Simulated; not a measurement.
## One crystal, many levels of theory: MgWSe2O (heterobilayer)

Aim: the gap of MgWSe2O (heterobilayer) at several levels of theory on one structure, with the time that each takes.

Calculated with an electronic-structure code; density functionals, hybrids and G0W0, plane waves, PAW.

### Step 1. The structure

The cell holds 5 atoms: 1 W, 2 Se, 1 Mg and 1 O. Its edges and angles: a = 3.257 Å, b = 3.257 Å, c = 35.800 Å, α = 90.0°, β = 90.0°, γ = 120.0°. Regions: layer 1 (WSe2), 3 atoms (1 W and 2 Se); layer 2 (MgO-hc), 2 atoms (1 Mg and 1 O). Vacuum lies along c.

The structure was relaxed with PBEsol-D3(BJ). The runs that relaxed it are not among those shown. Spin-orbit coupling is left out unless a step names it. The default PAW set here is soft_2. Its files were made with PBE. The Coulomb interaction is cut off across the vacuum.

### Step 2. PBEsol on the 6×6×1 mesh

Levels along a band path and on the mesh show where this functional puts the band edges.

This step: DFT, PBEsol, plane waves, PAW.

input.yaml reads:

```yaml
crystal:
  lattice:
    - [3.2572298394, 0.0, 0.0]
    - [-1.6286149197, 2.8208437869, 0.0]
    - [0.0, 0.0, 35.8]
  atoms:
    - { symbol: W, position: [0.3333333333, 0.6666666667, 0.4584223047] }
    - { symbol: Se, position: [0.6666666667, 0.3333333333, 0.505050868] }
    - { symbol: Se, position: [0.6666666667, 0.3333333333, 0.4116829868] }
    - { symbol: Mg, position: [0.6666666667, 0.3333333333, 0.5875681297] }
    - { symbol: O, position: [0.3333333333, 0.6666666667, 0.5883170132] }
  periodic: [true, true, false]
kpoints:
  mp_grid: { grid: [6, 6, 1] }
  band_path:
    path:
      - [0, 0, 0]
      - [0.5, 0, 0]
      - [0.3333333333333, 0.3333333333333, 0]
      - [0, 0, 0]
    npoints: 10
hamiltonian:
  xc: pbesol
scf:
  occupations: { method: fermi_dirac, width: 0.02 }
  n_extra_bands: 5
output:
  eigenvalues: true
  write_density: true
  write_potential: true
  elf: true
  volumetric_format: npy
```

Launch:

```
dft run input.yaml --threads 4 --pin off --max-ram 17510MiB --backend cpu --events-out ev --progress --plain --runs-dir out
```

Numbers of over 12 decimals in the logs are rounded to 6 here.

The log of the run:

```text
scf.n_extra_bands = 5 over 31 filled bands (N_el = 62.0): the run solves 36 bands
Engine: dft, aarch64-unknown-linux-gnu
Pseudopotentials: kind: paw
Pseudopotential: W, paw, valence charge 14, recommended cutoff 420 eV (normal), W.paw
Pseudopotential: Se, paw, valence charge 16, recommended cutoff 420 eV (normal), Se.paw
Pseudopotential: Mg, paw, valence charge 10, recommended cutoff 420 eV (normal), Mg.paw
Pseudopotential: O, paw, valence charge 6, recommended cutoff 420 eV (normal), O.paw
Functional definition: PBEsol
  exchange = pbesol_x
  correlation = pbesol_c
Crystal: 5 atoms, lattice volume = 328.935 Å³
Basis set: ecut = 420 eV, 6563 PW (Γ)
Bands: 36, of which v1, the nominal top of the filled ones, is band 31 counted from 1 (30 counted from 0)
Symmetry: 6 space group operations
Space group: P3m1 (ITA 156), of the structure as read, at distance tolerance 6.9e-5 Å
k-points: 7 of 36 (time reversal used)
Non-local potential: W, projectors of the file, l = 0: 3, l = 1: 2, l = 2: 2, l = 3: 1
Non-local potential: Se, projectors of the file, l = 0: 2, l = 1: 2, l = 2: 3, l = 3: 1
Non-local potential: Mg, projectors of the file, l = 0: 3, l = 1: 2, l = 2: 1
Non-local potential: O, projectors of the file, l = 0: 2, l = 1: 2, l = 2: 1
PAW form: soft (Blöchl's): semilocal exchange-correlation on the pseudo side does not see the compensation charge
PAW frozen core: W, regenerated for the run's functional, and the local potential with it (the file was generated under x = pbe(κ = 0.804, μ = 0.219515), c = pbe(β = 0.066725))
PAW frozen core: Se, regenerated for the run's functional, and the local potential with it (the file was generated under x = pbe(κ = 0.804, μ = 0.219515), c = pbe(β = 0.066725))
PAW frozen core: Mg, regenerated for the run's functional, and the local potential with it (the file was generated under x = pbe(κ = 0.804, μ = 0.219515), c = pbe(β = 0.066725))
PAW frozen core: O, regenerated for the run's functional, and the local potential with it (the file was generated under x = pbe(κ = 0.804, μ = 0.219515), c = pbe(β = 0.066725))
PAW one-centre angular grid: W, 590 points (default); XC on 64 Gauss nodes
PAW one-centre angular grid: Se, 590 points (default); XC on 64 Gauss nodes
PAW one-centre angular grid: Mg, 110 points (default); XC on 64 Gauss nodes
PAW one-centre angular grid: O, 110 points (default); XC on 64 Gauss nodes
Initial density: superposition of atomic densities (neutral atoms: chi_scale 0, normalization atom), corrected by the library's trained network
Initial wavefunctions: pseudopotential atomic-orbital guess
Functional: x = pbesol(κ = 0.804, μ = 0.123457), c = pbesol(β = 0.046)
SCF iter   1: F=—  HF=-23581.563171 eV  |F-HF|=—  |Δ(HF+E_count)|=         —  Δρ=4.71e-3  dr2=1.03e-1  ethr=1.77e-3  ⟨swp⟩=16.6  Hψ=1569  notcnv=0
preconditioner: auto → Resta (q_TF=auto, 2.066 Å⁻¹)  ε∞=2.4  [insulator: Δε(μ)=1.733 eV  Ē_g=8.697 eV  σ=0.020 eV  W_gap=1.00  n_scr=22 (ndim 8)  ℏωp=10.4 eV  f_vac=0.725  D(μ)=0.00/eV (n_scr^D=0)  ε∞_Penn≈2.4  vacuum switching on, ρ_ref=5.5e-3 e/Å³]
SCF iter   2: F=—  HF=-23581.556528 eV  |F-HF|=—  |Δ(HF+E_count)|=   6.64e-3  Δρ=3.28e-3  dr2=1.27e-1  ethr=1.67e-4  ⟨swp⟩=4.3  Hψ=593  notcnv=0  defer=7
SCF iter   3: F=—  HF=-23581.544676 eV  |F-HF|=—  |Δ(HF+E_count)|=   1.19e-2  Δρ=1.15e-3  dr2=1.43e-2  ethr=1.67e-4  ⟨swp⟩=3.3  Hψ=373  notcnv=0  defer=7
SCF iter   4: F=—  HF=-23581.544593 eV  |F-HF|=—  |Δ(HF+E_count)|=   8.25e-5  Δρ=6.47e-4  dr2=2.29e-3  ethr=2.31e-5  ⟨swp⟩=2.9  Hψ=464  notcnv=0  defer=7
SCF iter   5: F=—  HF=-23581.545057 eV  |F-HF|=—  |Δ(HF+E_count)|=   4.64e-4  Δρ=3.27e-4  dr2=3.91e-4  ethr=3.70e-6  ⟨swp⟩=3.1  Hψ=441  notcnv=0  defer=7
SCF iter   6: F=—  HF=-23581.545164 eV  |F-HF|=—  |Δ(HF+E_count)|=   1.07e-4  Δρ=1.06e-4  dr2=3.50e-5  ethr=6.31e-7  ⟨swp⟩=3.0  Hψ=417  notcnv=0  defer=7
SCF iter   7: F=—  HF=-23581.545129 eV  |F-HF|=—  |Δ(HF+E_count)|=   3.49e-5  Δρ=2.92e-5  dr2=5.02e-6  ethr=5.64e-8  ⟨swp⟩=3.0  Hψ=480  notcnv=0  defer=7
SCF iter   8: F=—  HF=-23581.545130 eV  |F-HF|=—  |Δ(HF+E_count)|=   1.59e-6  Δρ=1.12e-5  dr2=5.11e-7  ethr=8.10e-9  ⟨swp⟩=2.9  Hψ=418  notcnv=0  defer=7
SCF iter   9: F=-23581.545131 eV  HF=-23581.545131 eV  |F-HF|=2.46e-8  |Δ(HF+E_count)|=   8.66e-7  Δρ=2.64e-6  dr2=3.58e-8  ethr=1.61e-10  ⟨swp⟩=15.1  Hψ=954  notcnv=0
SCF 1 converged in 9 iterations: F = -23581.545131 eV  dr2 = 3.58e-8
[...]
NSCF: frozen V_eff on 31 k-points
WARN: The output density's exchange-correlation potential varies sharply where the density is thin. Do not read a vacuum level from v_tot or v_xc, or from such a field of the output density. On a cell that repeats whose density bears no net charge and no dipole along the vacuum's axis use v_es (v_loc + v_h of the components); under efield.dipole_correction with no amplitude use v_es + v_field, which holds any externa [...]
SCF converged after 9 iterations
Free energy (F): -23581.545131 eV
Harris-Foulkes:  -23581.545131 eV  (|F-HF|=2.46e-8)
Internal energy: -23581.545131 eV  (E = F + TS)
E sigma→0 (E₀):  -23581.545131 eV
Fermi energy:    -4.389018 eV
--- Per-component energies (eV) ---
  E_band       = -2164.261166
  E_kinetic    = 943.849130
  E_local      = -242073.386155  (includes V_loc(G=0)·N_el)
  E_nonlocal   = -1036.814699
  E_hartree    = 120161.989210
  E_xc         = -576.037921
  E_vxc        = -568.937064  (∫ρ·V_xc dr)
  E_paw        = -12605.019954  (= ΣΔE_a)
  E_vpaw       = 247.045745  (= ΣTr[D̂ρ^β])
  E_aug_tail   = 0.001190  (compensation charges beyond the density's cutoff)
  E_ewald      = 111601.541224
  E_core_change = 2.332843  (= ΣΔE_core)
  E_smearing   = -0.000000  (= −TS)
  E_closure    = 0.000000  (closes the sum)
  Σ components = -23581.545131   (vs F -23581.545131, Δ=0.00e0)
--- Band table (eV; the first three rows and the last of 7) ---
  k-point 0: bands = [... 27 lower, -6.4030, -5.9968, -5.9968, -5.5036, -2.1493, -2.1493, -1.9596, -1.9596, ... 1 higher]
  k-point 1: bands = [... 27 lower, -6.6096, -6.1889, -6.0553, -5.6794, -3.0611, -2.5974, -2.4288, -1.5408, ... 1 higher]
  k-point 2: bands = [... 27 lower, -6.5634, -6.4016, -6.1520, -5.9671, -3.0341, -2.8240, -1.9047, -0.8598, ... 1 higher]
  k-point 6: bands = [... 27 lower, -7.4196, -7.1019, -5.7345, -5.2386, -3.5019, -2.4743, -1.6771, -0.1429, ... 1 higher]
```

Run time: 7 s. Hardware: 4 threads of Arm Neoverse V1, shared host; peak memory 0.71 GiB; 26 s of CPU time.

This step gave:

```yaml
filled_bands: 31
gap: 1.724 eV
valence_top_at: K
conduction_bottom_at: k = (0.167, 0.167, 0.000)
least_direct_gap: 1.737 eV
cell_height: 35.8 Å
thickness_between_outer_atoms: 6.323 Å
ionisation_potential_top_face: 5.338 eV
electron_affinity_top_face: 3.614 eV
```

Over mesh and path the gap is 1.724 eV, from k = (0.333, 0.333, 0.000) to k = (0.167, 0.167, 0.000). The least direct gap found is 1.737 eV, at k = (0.333, 0.333, 0.000). The program's warnings for this run: xc potential rough in thin density.

### Step 3. PBEsol+SOC on the 6×6×1 mesh

This run has two-component orbitals with spin-orbit coupling.

This step: DFT, PBEsol with spin-orbit coupling, plane waves, PAW.

input.yaml, the sections that differ from step 2:

```yaml
kpoints:
  mp_grid: { grid: [6, 6, 1] }
  band_path:
    path:
      - [0.0, 0.0, 0.0]
      - [0.5, 0.0, 0.0]
      - [0.3333333333, 0.3333333333, 0.0]
      - [0.1666666667, 0.1666666667, 0.0]
    npoints: 1
scf:
  occupations: { method: fixed }
  n_extra_bands: 10
magnetization:
  noncollinear: true
  spin_orbit: true
output:
  eigenvalues: true
# crystal, hamiltonian: as in step 2
```

The log of the run:

```text
[...]
non-collinear run that drives no moment, with spin-orbit: no starting moment large enough to seed its density (crystal.atoms[].spin), no starting occupations that ask for one, no magnetisation constraint and no magnetic field, so the semilocal B_xc is pinned to zero
Crystal: 5 atoms, lattice volume = 328.935 Å³
Basis set: ecut = 420 eV, 6563 PW (Γ)
Bands: 72, of which v1, the nominal top of the filled ones, is band 62 counted from 1 (61 counted from 0)
Symmetry: 6 space group operations + 6 with time reversal
[...]
k-points: 7 of 36 (time reversal used)
Projection manifold: j_resolved (fully-relativistic pseudo-atomic orbitals)
[...]
site 1: m = (+0.0000, +0.0000, +0.0000) μB, |m| = 0.0000 μB  (R = 1.04 Å)
  site 2: m = (+0.0000, +0.0000, +0.0000) μB, |m| = 0.0000 μB  (R = 1.04 Å)
  site 3: m = (+0.0000, +0.0000, +0.0000) μB, |m| = 0.0000 μB  (R = 0.78 Å)
  site 4: m = (+0.0000, +0.0000, +0.0000) μB, |m| = 0.0000 μB  (R = 0.78 Å)
Free energy (F): -23606.011501 eV
[...]
Internal energy: -23606.011501 eV  (E = F + TS)
E sigma→0 (E₀):  -23606.011501 eV
Fermi energy:    -4.998723 eV
[...]
--- Band table (eV; the first three rows and the last of 7) ---
  k-point 0: bands = [... 58 lower, -5.9841, -5.9841, -5.4374, -5.4374, -2.3208, -2.3208, -2.0496 (-2.0496°), -2.0496 (-2.0496°), ... 6 higher]
  k-point 1: bands = [... 58 lower, -6.0556, -6.0555, -5.6639, -5.6286, -3.0781, -3.0558, -2.5885, -2.5761, ... 6 higher]
  k-point 2: bands = [... 58 lower, -6.1497, -6.1476, -5.9681, -5.9466, -3.1039, -3.0868, -2.7655, -2.7636, ... 6 higher]
  k-point 6: bands = [... 58 lower, -5.7365, -5.7332, -5.4478, -4.9987, -3.5514, -3.5046, -2.4458, -2.4452, ... 6 higher]
  ° read free of the cell's end (the report's vacuum.weakly_bound_levels)
[key lines of the parts left out:]
SCF converged after 11 iterations
Magnetization: |M| = 0.0000 μB,  M = (+0.0000, +0.0000, +0.0000) μB
```

Elapsed: 25 s, on 4 threads; peak memory 2 GiB.

Numbers from this step:

| Property | Result |
| --- | --- |
| gap | 1.390 eV |
| valence top at | K |
| conduction bottom at | k = (0.167, 0.167, 0.000) |
| least direct gap | 1.447 eV |
| cell height | 35.8 Å |
| thickness between outer atoms | 6.323 Å |
| ionisation potential (top face) | 5.100 eV |
| electron affinity (top face) | 3.709 eV |

Over mesh and listed points the gap is 1.390 eV, from k = (0.333, 0.333, 0.000) to k = (0.167, 0.167, 0.000). The least direct gap found is 1.447 eV, at k = (0.333, 0.333, 0.000). PBEsol+SOC against PBEsol: 1.390 − 1.724 = −0.334 eV, with the same mesh, set of files (read in its fully relativistic form for the spin-orbit run) and cutoff, and both edges at the same k points. The spin-orbit run sees mesh and listed points alone, so its gap is an upper bound: the coupling can move an edge off these points, the more so as this crystal has no centre of inversion, and the change over the zone, its sign included where it is small, is not known.

### Step 4. HSE06 on the 6×6×1 mesh

HSE06 mixes in a quarter of exact exchange at short range.

This step: DFT, HSE06, plane waves, PAW.

Changes to input.yaml since step 3:

```diff
@@ -22,9 +22,6 @@
 hamiltonian:
-  xc: pbesol
+  xc: hse06
 scf:
   occupations: { method: fixed }
-  n_extra_bands: 10
-magnetization:
-  noncollinear: true
-  spin_orbit: true
+  n_extra_bands: 5
 output:
```

The log of the run:

```text
[...]
davidson cushion auto → on  (no smearing: the cushion is to keep the highest requested band from converging to the state above it; pin scf.eigensolver.cushion to override)
Crystal: 5 atoms, lattice volume = 328.935 Å³
Basis set: ecut = 420 eV, 6563 PW (Γ)
Bands: 36, of which v1, the nominal top of the filled ones, is band 31 counted from 1 (30 counted from 0)
[... 1 set-up line left out ...]
[...]
k-points: 7 of 36 (time reversal used)
[...]
k-point 0: bands = [... 27 lower, -6.9944, -6.8965, -6.8965, -5.9935, -1.8942, -1.8942, -1.7144, -1.7144, ... 1 higher]
  k-point 1: bands = [... 27 lower, -7.4786, -6.9663, -6.8852, -6.2457, -2.8683, -2.3146, -2.2321, -1.2120, ... 1 higher]
  k-point 2: bands = [... 27 lower, -7.1800, -7.1377, -6.9970, -6.7684, -2.8474, -2.6368, -1.5552, -0.4467, ... 1 higher]
  k-point 6: bands = [... 27 lower, -8.3848, -8.0092, -6.5683, -5.6483, -3.4231, -2.1756, -1.3367, 0.4120, ... 1 higher]
  the weakly bound empty levels are not read free of the cell's end (exact_exchange)
[key lines of the parts left out:]
Free energy (F): -23821.929391 eV
Fermi energy:    -5.648317 eV
```

It took 1.9 min on 4 threads; peak memory 5 GiB; 7.1 min of CPU time.

This step gave:

| Quantity | Value |
| --- | --- |
| gap | 2.225 eV |
| valence top at | K |
| conduction bottom at | K |
| least direct gap | 2.225 eV |
| ionisation potential (top face) | 5.847 eV |
| electron affinity (top face) | 3.622 eV |
| exact-exchange fraction | 0.25 |

Over mesh and listed points the gap is 2.225 eV, direct, at k = (0.333, 0.333, 0.000). HSE06 against PBEsol: 2.225 − 1.724 = +0.501 eV. Mesh, set of files and cutoff are the same, but the conduction bottom lies at another k point, so this need not be the shift of one pair of states.

### Step 5. G0W0@PBEsol, 6×6×1 mesh, 485 empty bands, screening to 75 eV

G0W0 replaces the xc potential by a self-energy built once from the orbitals of the start. Levels are corrected in the window of bands that the input names, at points of the mesh.

This step: G0W0 on PBEsol, plane waves, PAW.

Changes to input.yaml since step 4:

```diff
@@ -14,15 +14,12 @@
   mp_grid: { grid: [6, 6, 1] }
-  band_path:
-    path:
-      - [0.0, 0.0, 0.0]
-      - [0.5, 0.0, 0.0]
-      - [0.3333333333, 0.3333333333, 0.0]
-      - [0.1666666667, 0.1666666667, 0.0]
-    npoints: 1
 hamiltonian:
-  xc: hse06
+  xc: pbesol
 scf:
   occupations: { method: fixed }
-  n_extra_bands: 5
-output:
-  eigenvalues: true
+  convergence: { dr2_threshold: 1.0e-10 }
+gw:
+  n_empty_bands: 485
+  ecut_chi: 75.0
+  qp_bands: [v2, c2]
+  qp_kpoints: band_edges
+  screening: { model: contour_deformation }
```

The log of the run:

```text
[...]
Crystal: 5 atoms, lattice volume = 328.935 Å³
Basis set: ecut = 420 eV, 6563 PW (Γ)
Bands: 38, of which v1, the nominal top of the filled ones, is band 31 counted from 1 (30 counted from 0)
[... 1 set-up line left out ...]
[...]
k-points: 7 of 36 (time reversal used)
[...]
1    33     -2.5974   -13.7613    -3.8770   -18.3266  0.7474    -1.8949    -1.9091  root
[...]
6    30     -5.7346   -23.8522     4.7116   -18.3332  0.6738    -6.5801    -6.5420  root
     6    31     -5.2387   -18.5107     0.4619   -17.9591  0.7378    -5.3285    -5.3283  root
     6    32     -3.5020   -15.5949    -3.6511   -19.9086  0.7342    -2.8274    -2.8393  root
     6    33     -2.4743   -12.4831    -3.9802   -17.0797  0.7448    -1.8463    -1.8580  root
[key lines of the parts left out:]
SCF converged after 14 iterations
Free energy (F): -23581.545131 eV
Fermi energy:    -5.238676 eV
```

It took 6.2 min on 4 threads; peak memory 5.3 GiB.

Numbers from this step:

```yaml
bands_summed: 516
plane_waves_in_the_screening_matrix: 459
g0w0_gap_over_the_corrected_points: 2.352 eV
k_of_the_valence_top: 0.3333, 0.3333, 0
k_of_the_conduction_bottom: 0.1667, 0.1667, 0
starting_gap_on_the_mesh: 1.724 eV
z_at_the_valence_top: 0.7378
z_at_the_conduction_bottom: 0.7442
least_direct_g0w0_gap_over_the_corrected_points: 2.489 eV
```

Over all 7 irreducible mesh points the G0W0 gap is 2.352 eV, from k = (0.333, 0.333, 0.000) to k = (0.167, 0.167, 0.000). The PBEsol gap of this run on the mesh is 1.724 eV. The two states that bound the G0W0 gap lie that far apart at the start, so the correction of the gap is 2.352 − 1.724 = +0.628 eV.

### Step 6. All levels together

Each gap is the least one over the points named; times are wall times on shared hosts, not benchmarks. A G0W0 time includes the run's own self-consistent start. Runs with listed points see these and the mesh alone, so an edge that moves elsewhere is missed. Rows marked * are further runs, not shown as steps, whose inputs differ from the G0W0 step on the same start in the columns given; solver thresholds can differ too.

```csv
level,mesh,"files, cutoff","bands summed, screening",points,gap (eV),valence top,conduction bottom,least direct gap (eV),time
PBEsol,6×6×1,"soft_2 PAW, 420 eV",-,mesh and path,1.724,"(0.333, 0.333, 0.000)","(0.167, 0.167, 0.000)",1.737,7 s
PBEsol+SOC,6×6×1,"soft_2 PAW, 420 eV",-,mesh and listed points,1.390,"(0.333, 0.333, 0.000)","(0.167, 0.167, 0.000)",1.447,25 s
HSE06,6×6×1,"soft_2 PAW, 420 eV",-,mesh and listed points,2.225,"(0.333, 0.333, 0.000)","(0.333, 0.333, 0.000)",2.225,1.9 min
G0W0@PBEsol*,6×6×1,"soft_2 PAW, 420 eV","227, 41 eV",all 7 irreducible mesh points,2.321,"(0.333, 0.333, 0.000)","(0.167, 0.167, 0.000)",2.512,69 s
G0W0@PBEsol,6×6×1,"soft_2 PAW, 420 eV","516, 75 eV",all 7 irreducible mesh points,2.352,"(0.333, 0.333, 0.000)","(0.167, 0.167, 0.000)",2.489,6.2 min
```

### Step 7. What came out

| Quantity | Value |
| --- | --- |
| PBEsol, over mesh and path | 1.724 eV |
| PBEsol+SOC, over mesh and listed points | 1.390 eV |
| HSE06, over mesh and listed points | 2.225 eV |
| G0W0@PBEsol (516 bands, 6×6×1), over all 7 irreducible mesh points | 2.352 eV |
| known limits | finite bands, screening cutoff and k mesh; no spin-orbit coupling in G0W0 |

In words: The rows run from 1.390 eV (PBEsol+SOC) to 2.352 eV (G0W0@PBEsol (516 bands, 6×6×1)). They differ in bands and screening cutoff of G0W0 and the points over which the gap was sought as well as in level, so only pairs that share these are like for like. PBEsol+SOC against PBEsol: 1.390 − 1.724 = −0.334 eV, with the same mesh, set of files (read in its fully relativistic form for the spin-orbit run) and cutoff, and both edges at the same k points. The spin-orbit run sees mesh and listed points alone, so its gap is an upper bound: the coupling can move an edge off these points, the more so as this crystal has no centre of inversion, and the change over the zone, its sign included where it is small, is not known. G0W0@PBEsol (516 bands, 6×6×1) moves the gap of its own start on the mesh by 2.352 − 1.724 = +0.628 eV, between the same two levels. Both edges that PBEsol shows over mesh and path lie at k points where levels were corrected. Levels at other points were not corrected, so a lower G0W0 gap elsewhere in the zone is not ruled out. What spin-orbit coupling does to the G0W0 levels was not computed, so no sum with the G0W0 gap is formed. For G0W0@PBEsol: from 227 bands and 41 eV to 516 bands and 75 eV the gap moves by 2.352 − 2.321 = +0.031 eV; bands and screening cutoff rise together, so their parts are not told apart. Two runs can't test a law of convergence, so the limit is not known. The G0W0 runs are scalar-relativistic. No pair of G0W0 runs that differ in the mesh alone is shown (6×6×1 is a supercell whose nearest images lie 20 Å apart), so the error from the mesh is not known here. G0W0 is shown with one set of atomic data (soft_2 PAW), so the error from the files is not known here.

[Paths, hosts, dates, memory and timing lines, banners, echoed tables and standing remarks are left out of the program output.]

[Logs are printed without paths, hosts, clocks, repeated set-up lines and the standing remarks that a program may print on its own settings, such as how far it seeks lower states.]

[Runs of the session that timed out or met a known fault of the program may be left out.]

[Cells called generated may have been cut or substituted from an entry of the Crystallography Open Database or the Materials Project.]

[Hosts, paths, dates, database ids (printed as entryN), source tags and the programs' standing remarks are cut or masked in the printed files.]
